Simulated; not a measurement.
# Dielectric response of CaSe (110) films, part 2 of 3

Aim: the electronic and static ε of rocksalt CaSe (110) from films of several thicknesses in a field.

Plane-wave DFT, PBEsol, built-in PAW (the session's first sound run).

So far. Step 10 (Relaxing the film, 16 atoms, units 8): The gap is 1.72 eV, with the valence edge 4.44 eV and the conduction edge 2.72 eV under the upper vacuum level. Step 11 (Single point on the relaxed film, 16 atoms, units 8): The gap is 1.72 eV, with the valence edge 4.44 eV and the conduction edge 2.72 eV under the upper vacuum level.

## (12) Atoms held, 16 atoms, units 8, field 0.05 V/Å

input.yaml

```yaml
crystal:
  lattice:
    - [4.18607214, 0.0, 0.0]
    - [0.0, 5.92, 0.0]
    - [0.0, 0.0, 32.6512525062]
  atoms:
    - { symbol: Ca, position: [0.5, 0.5, 0.2849396206] }
    - { symbol: Se, position: [0.5, 0.0, 0.277794356] }
    - { symbol: Ca, position: [0.0, 0.0, 0.3384125425] }
    - { symbol: Se, position: [0.0, 0.5, 0.3423492908] }
    - { symbol: Ca, position: [0.5, 0.5, 0.4069387564] }
    - { symbol: Se, position: [0.5, 0.0, 0.4047570308] }
    - { symbol: Ca, position: [0.0, 0.0, 0.4672615588] }
    - { symbol: Se, position: [0.0, 0.5, 0.4687569058] }
    - { symbol: Ca, position: [0.5, 0.5, 0.5327384427] }
    - { symbol: Se, position: [0.5, 0.0, 0.5312430951] }
    - { symbol: Ca, position: [0.0, 0.0, 0.593061246] }
    - { symbol: Se, position: [0.0, 0.5, 0.5952429692] }
    - { symbol: Ca, position: [0.5, 0.5, 0.6615874577] }
    - { symbol: Se, position: [0.5, 0.0, 0.6576507076] }
    - { symbol: Ca, position: [0.0, 0.0, 0.7150603782] }
    - { symbol: Se, position: [0.0, 0.5, 0.7222056418] }
kpoints:
  mp_grid: { grid: [6, 6, 1] }
hamiltonian:
  xc: pbesol
scf:
  occupations: { method: fixed }
  convergence: { dr2_threshold: 1.0e-10 }
efield:
  axis: 3
  dipole_correction: true
  ramp_position: 0.97
  ramp_width: 0.06
  amplitude: 0.05
output:
  write_potential: true
  write_density: true
  volumetric_format: npy
```

Started as:

```sh
$ dft run input.yaml --threads 4 --pin off --max-ram 12288MiB --backend cpu --events-out ev --progress --plain --runs-dir out
```

It took 1.7 min on 4 threads of Arm Neoverse V1, shared host; peak memory 3 GiB; 6.7 min of CPU time.

The dipole is 0.100 e·Å, and the gap on the mesh 1.669 eV.

## (13) Atoms held, 16 atoms, units 8, field -0.05 V/Å

Edit input.yaml of step 12 so:

```diff
@@ -34,3 +34,3 @@
   ramp_width: 0.06
-  amplitude: 0.05
+  amplitude: -0.05
 output:
```

Elapsed: 98 s, on 4 threads; peak memory 3 GiB; 6.4 min of CPU time.

The dipole is -0.100 e·Å, and the gap on the mesh 1.669 eV.

## (14) Response with the atoms held, 16 atoms, units 8

This step: plane-wave DFT, PBEsol, built-in PAW; response to a field along the normal, atoms held.

Local field over the applied field, running mean. From the potentials at -0.05 and 0.05 V/Å; running mean over 2.093 Å, taken twice. Local field over applied field against z:

```csv
z (Å),local field over applied field
5,0.988
6,0.935
7,0.766
8,0.478
9,0.224
10,0.135
11,0.159
12,0.182
13,0.174
14,0.163
15,0.167
16,0.174
17,0.172
18,0.165
19,0.165
20,0.178
21,0.178
22,0.146
23,0.147
24,0.297
25,0.585
26,0.841
27,0.963
28,0.994
```

The induced dipole is that of a conductor 14.63 Å thick.

## (15) Relaxing the film, 24 atoms, units 12

This step: plane-wave DFT, PBEsol, built-in PAW.

System of this step: CaSe (110), 12 units. The cell holds 24 atoms: 12 Ca and 12 Se. Its edges and angles: a = 4.186 Å, b = 5.920 Å, c = 41.023 Å, α = 90.0°, β = 90.0°, γ = 90.0°. It derives from CaSe (rocksalt CaSe). Vacuum lies along c.

input.yaml

```yaml
crystal:
  lattice:
    - [4.18607214, 0.0, 0.0]
    - [0.0, 5.92, 0.0]
    - [0.0, 0.0, 41.0233967954]
  atoms:
    - { symbol: Ca, position: [0.5, 0.5, 0.2193870012] }
    - { symbol: Se, position: [0.5, 0.0, 0.2193870012] }
    - { symbol: Ca, position: [0.0, 0.0, 0.2704075464] }
    - { symbol: Se, position: [0.0, 0.5, 0.2704075464] }
    - { symbol: Ca, position: [0.5, 0.5, 0.3214280916] }
    - { symbol: Se, position: [0.5, 0.0, 0.3214280916] }
    - { symbol: Ca, position: [0.0, 0.0, 0.3724486369] }
    - { symbol: Se, position: [0.0, 0.5, 0.3724486369] }
    - { symbol: Ca, position: [0.5, 0.5, 0.4234691821] }
    - { symbol: Se, position: [0.5, 0.0, 0.4234691821] }
    - { symbol: Ca, position: [0.0, 0.0, 0.4744897274] }
    - { symbol: Se, position: [0.0, 0.5, 0.4744897274] }
    - { symbol: Ca, position: [0.5, 0.5, 0.5255102726] }
    - { symbol: Se, position: [0.5, 0.0, 0.5255102726] }
    - { symbol: Ca, position: [0.0, 0.0, 0.5765308179] }
    - { symbol: Se, position: [0.0, 0.5, 0.5765308179] }
    - { symbol: Ca, position: [0.5, 0.5, 0.6275513631] }
    - { symbol: Se, position: [0.5, 0.0, 0.6275513631] }
    - { symbol: Ca, position: [0.0, 0.0, 0.6785719084] }
    - { symbol: Se, position: [0.0, 0.5, 0.6785719084] }
    - { symbol: Ca, position: [0.5, 0.5, 0.7295924536] }
    - { symbol: Se, position: [0.5, 0.0, 0.7295924536] }
    - { symbol: Ca, position: [0.0, 0.0, 0.7806129988] }
    - { symbol: Se, position: [0.0, 0.5, 0.7806129988] }
kpoints:
  mp_grid: { grid: [6, 6, 1] }
hamiltonian:
  xc: pbesol
scf:
  occupations: { method: fixed }
  convergence: { dr2_threshold: 1.0e-09 }
efield:
  axis: 3
  dipole_correction: true
  ramp_position: 0.97
  ramp_width: 0.06
relax:
  f_tol: 0.003
  max_steps: 100
output:
  write_potential: true
  write_density: true
  volumetric_format: npy
```

Run time: 9.8 min. Hardware: 4 threads; peak memory 4.4 GiB.

The steps of the relaxation:

```csv
step,energy less that of the first step (eV),largest force component (eV/Å)
1,0.0000,0.9446
2,-0.2515,0.1701
3,-0.2961,0.0349
4,-0.2968,0.0128
5,-0.2969,0.0005
```

The run keeps the 4 symmetry operations that it works with, so distortions that break them were not tested.

The atoms that moved most (Å):

```csv
atom,dx,dy,dz,length
Ca1,0.000,0.000,0.361,0.361
Ca23,0.000,0.000,-0.361,0.361
Ca5,0.000,0.000,0.155,0.155
Ca19,0.000,0.000,-0.155,0.155
Se22,0.000,0.000,-0.143,0.143
Se4,0.000,0.000,0.143,0.143
Se2,0.000,0.000,0.131,0.131
Se24,0.000,0.000,-0.131,0.131
```

Running mean over 2.093 Å of the planar mean; the ramp of the sawtooth is left out. Electron's electrostatic potential energy less the highest filled level against z:

z (Å), electron's electrostatic potential energy less the highest filled level (eV) and a bar from the least value:
```
        4       4.44 ##############################
        6       4.42 ##############################
        8       1.79 ####################
       10      -3.31 
       12      -2.27 ####
       14      -2.77 ##
       16      -2.57 ###
       18      -2.66 ###
       20      -2.60 ###
       22      -2.64 ###
       24      -2.56 ###
       26      -2.67 ##
       28      -2.45 ###
       30      -2.80 ##
       32      -2.06 #####
       34       4.14 #############################
       36       4.44 ##############################
```

The relaxation took 5 steps and lowered the energy by 0.30 eV; the largest force on the free atoms ends at 4.6e-4 eV/Å.

The gap is 1.64 eV, with the valence edge 4.44 eV and the conduction edge 2.80 eV under the upper vacuum level.

## (16) Comparing the runs

Times are for 4 threads of Arm Neoverse V1, shared host. Results by setting:

```csv
no.,units,gap by band count (eV),"ionisation energy, upper face (eV)","electron affinity, upper face (eV)",time,memory (GiB)
1,5,1.665,4.310,2.645,97 s,1.5
2,8,1.719,4.437,2.718,5.8 min,2.5
3,12,1.644,4.440,2.796,9.8 min,4.4
```

The valence density, planar mean (5) oscillates, so the rows of the table below give means over windows of 2.05 Å about each position, cut where the curve ends. Its maxima inside the range that stand out by 2 % of the span (Å: e/Å³): 9.1: 1.10, 11.1: 1.13, 13.2: 1.14, 15.2: 1.13, 17.3: 1.10. Its minima: 10.1: 0.187, 12.2: 0.151, 14.2: 0.151, 16.3: 0.187.

The runs together. The valence density, planar mean by z; means over each step:

```csv
z (Å),5 (e/Å³),8 (e/Å³),12 (e/Å³)
3.07,0,0,0
5.12,1.2e-4,1.0e-4,8.7e-5
7.17,0.0201,0.0183,0.0157
9.22,0.505,0.503,0.499
11.28,0.511,0.511,0.512
13.32,0.508,0.510,0.509
15.37,0.516,0.511,0.513
17.42,0.489,0.511,0.510
19.47,0.00996,0.509,0.511
21.52,5.8e-5,0.514,0.510
23.57,0,0.494,0.510
25.62,0,0.0157,0.586
```

## (17) The relaxed film, single point, 24 atoms, units 12

input.yaml

```yaml
crystal:
  lattice:
    - [4.18607214, 0.0, 0.0]
    - [0.0, 5.92, 0.0]
    - [0.0, 0.0, 41.0233967954]
  atoms:
    - { symbol: Ca, position: [0.5, 0.5, 0.228194584] }
    - { symbol: Se, position: [0.5, 0.0, 0.2225803504] }
    - { symbol: Ca, position: [0.0, 0.0, 0.2708740271] }
    - { symbol: Se, position: [0.0, 0.5, 0.2738963575] }
    - { symbol: Ca, position: [0.5, 0.5, 0.3252018637] }
    - { symbol: Se, position: [0.5, 0.0, 0.3236719732] }
    - { symbol: Ca, position: [0.0, 0.0, 0.3736333569] }
    - { symbol: Se, position: [0.0, 0.5, 0.3744534149] }
    - { symbol: Ca, position: [0.5, 0.5, 0.4248980771] }
    - { symbol: Se, position: [0.5, 0.0, 0.4244279946] }
    - { symbol: Ca, position: [0.0, 0.0, 0.4746270776] }
    - { symbol: Se, position: [0.0, 0.5, 0.4749575657] }
    - { symbol: Ca, position: [0.5, 0.5, 0.5253729227] }
    - { symbol: Se, position: [0.5, 0.0, 0.5250424344] }
    - { symbol: Ca, position: [0.0, 0.0, 0.5751019231] }
    - { symbol: Se, position: [0.0, 0.5, 0.5755720051] }
    - { symbol: Ca, position: [0.5, 0.5, 0.6263666434] }
    - { symbol: Se, position: [0.5, 0.0, 0.625546585] }
    - { symbol: Ca, position: [0.0, 0.0, 0.6747981364] }
    - { symbol: Se, position: [0.0, 0.5, 0.6763280262] }
    - { symbol: Ca, position: [0.5, 0.5, 0.7291259731] }
    - { symbol: Se, position: [0.5, 0.0, 0.726103642] }
    - { symbol: Ca, position: [0.0, 0.0, 0.7718054163] }
    - { symbol: Se, position: [0.0, 0.5, 0.7774196496] }
kpoints:
  mp_grid: { grid: [6, 6, 1] }
hamiltonian:
  xc: pbesol
scf:
  occupations: { method: fixed }
  convergence: { dr2_threshold: 1.0e-09 }
efield:
  axis: 3
  dipole_correction: true
  ramp_position: 0.97
  ramp_width: 0.06
output:
  eigenvalues: true
  dos: { projected: true, e_range: [-7, 7] }
  write_potential: true
  write_density: true
  volumetric_format: npy
checkpoint:
  write: end12.run
  compress: false
  write_wavefunctions: false
```

Run time: 3.5 min. Hardware: 4 threads; peak memory 5.3 GiB.

Running mean over 2.093 Å of the planar mean; the ramp of the sawtooth is left out. Table of electron's electrostatic potential energy less the highest filled level by z:

z (Å), electron's electrostatic potential energy less the highest filled level (eV) and a bar from the least value:
```
        4       4.44 ##############################
        6       4.42 ##############################
        8       1.79 ####################
       10      -3.31 
       12      -2.27 ####
       14      -2.77 ##
       16      -2.57 ###
       18      -2.66 ###
       20      -2.60 ###
       22      -2.64 ###
       24      -2.56 ###
       26      -2.67 ##
       28      -2.45 ###
       30      -2.80 ##
       32      -2.06 #####
       34       4.14 #############################
       36       4.44 ##############################
```

The gap is 1.64 eV, with the valence edge 4.44 eV and the conduction edge 2.80 eV under the upper vacuum level.

## (18) Single point, 24 atoms, units 12, field 0.05 V/Å

Edit input.yaml of step 17 so:

```diff
@@ -36,3 +36,3 @@
   occupations: { method: fixed }
-  convergence: { dr2_threshold: 1.0e-09 }
+  convergence: { dr2_threshold: 1.0e-10 }
 efield:
@@ -42,5 +42,4 @@
   ramp_width: 0.06
+  amplitude: 0.05
 output:
-  eigenvalues: true
-  dos: { projected: true, e_range: [-7, 7] }
   write_potential: true
@@ -48,5 +47 @@
   volumetric_format: npy
-checkpoint:
-  write: end12.run
-  compress: false
-  write_wavefunctions: false
```

The job ended after 4.4 min (4 threads; peak memory 5.2 GiB).

The dipole is 0.147 e·Å, and the gap on the mesh 1.544 eV.

## (19) Atoms held, 24 atoms, units 12, field -0.05 V/Å

Edit input.yaml of step 18 so:

```diff
@@ -42,3 +42,3 @@
   ramp_width: 0.06
-  amplitude: 0.05
+  amplitude: -0.05
 output:
```

The job ended after 3.9 min (4 threads; peak memory 5.2 GiB; 15 min of CPU time).

The dipole is -0.147 e·Å, and the gap on the mesh 1.544 eV.

## (20) Response with the atoms held, 24 atoms, units 12

This step: plane-wave DFT, PBEsol, built-in PAW; response to a field along the normal, atoms held.

Local field over the applied field, running mean. From the potentials at -0.05 and 0.05 V/Å; running mean over 2.093 Å, taken twice. Table of local field over applied field by z:

z (Å), local field over applied field and a bar from the least value:
```
        5      0.989 ##############################
        6      0.940 ############################
        7      0.780 #######################
        8      0.496 #############
        9      0.235 ####
       10      0.136 
       11      0.157 #
       12      0.182 ##
       13      0.175 #
       14      0.165 #
       15      0.168 #
       16      0.173 #
       17      0.173 #
       18      0.171 #
       19      0.171 #
       20      0.172 #
       21      0.172 #
       22      0.171 #
       23      0.171 #
       24      0.173 #
       25      0.173 #
       26      0.168 #
       27      0.165 #
       28      0.175 #
       29      0.182 ##
       30      0.157 #
       31      0.136 
       32      0.231 ###
       33      0.489 ############
       34      0.774 ######################
       35      0.938 ############################
       36      0.989 ##############################
```

The induced dipole is that of a conductor 21.46 Å thick.

## (21) Field on, atoms free, 24 atoms, units 12, field 0.05 V/Å

This step: plane-wave DFT, PBEsol, built-in PAW.

The same pair of relaxations in the field for this thickness.

Edit input.yaml of step 19 so:

```diff
@@ -42,3 +42,6 @@
   ramp_width: 0.06
-  amplitude: -0.05
+  amplitude: 0.05
+relax:
+  f_tol: 0.0006
+  max_steps: 70
 output:
```

It took 8.5 min on 4 threads; peak memory 4.4 GiB; 34 min of CPU time.

No atom moved by 0.005 Å in the relaxation.

The relaxation took 4 steps and lowered the energy by 4.3e-4 eV; the largest force on the free atoms ends at 2.6e-4 eV/Å.

The dipole is 0.164 e·Å, and the gap on the mesh 1.602 eV.

## (22) Relaxing in the field, 24 atoms, units 12, field -0.05 V/Å

Edit input.yaml of step 21 so:

```diff
@@ -42,3 +42,3 @@
   ramp_width: 0.06
-  amplitude: 0.05
+  amplitude: -0.05
 relax:
```

Elapsed: 8.5 min, on 4 threads; peak memory 4.4 GiB.

Hardly anything moved in the relaxation; the energy changed by under 0.2 meV an atom.

The relaxation took 4 steps and lowered the energy by 4.3e-4 eV; the largest force on the free atoms ends at 2.7e-4 eV/Å.

The dipole is -0.164 e·Å, and the gap on the mesh 1.602 eV.

## (23) Response with the atoms relaxed, 24 atoms, units 12

This step: plane-wave DFT, PBEsol, built-in PAW; response to a field along the normal, atoms relaxed.

Numbers from this step:

- equivalent conductor thickness p/(ε₀AE): 23.94 Å
- inner field over outer field: 0.09245
- local ε in the middle: 10.82

(Part 2 of 3 ends here.)

[Logs are printed without paths, hosts, clocks, repeated set-up lines and the standing remarks that a program may print on its own settings, such as how far it seeks lower states.]

[Hosts, paths, dates, database ids (printed as entryN), source tags and the programs' standing remarks are cut or masked in the printed files.]

[Maps of the electrostatic potential energy from the program leave out the sawtooth potential of an applied field or a dipole correction, so their vacuum need not be flat; planar profiles and work functions include it.]
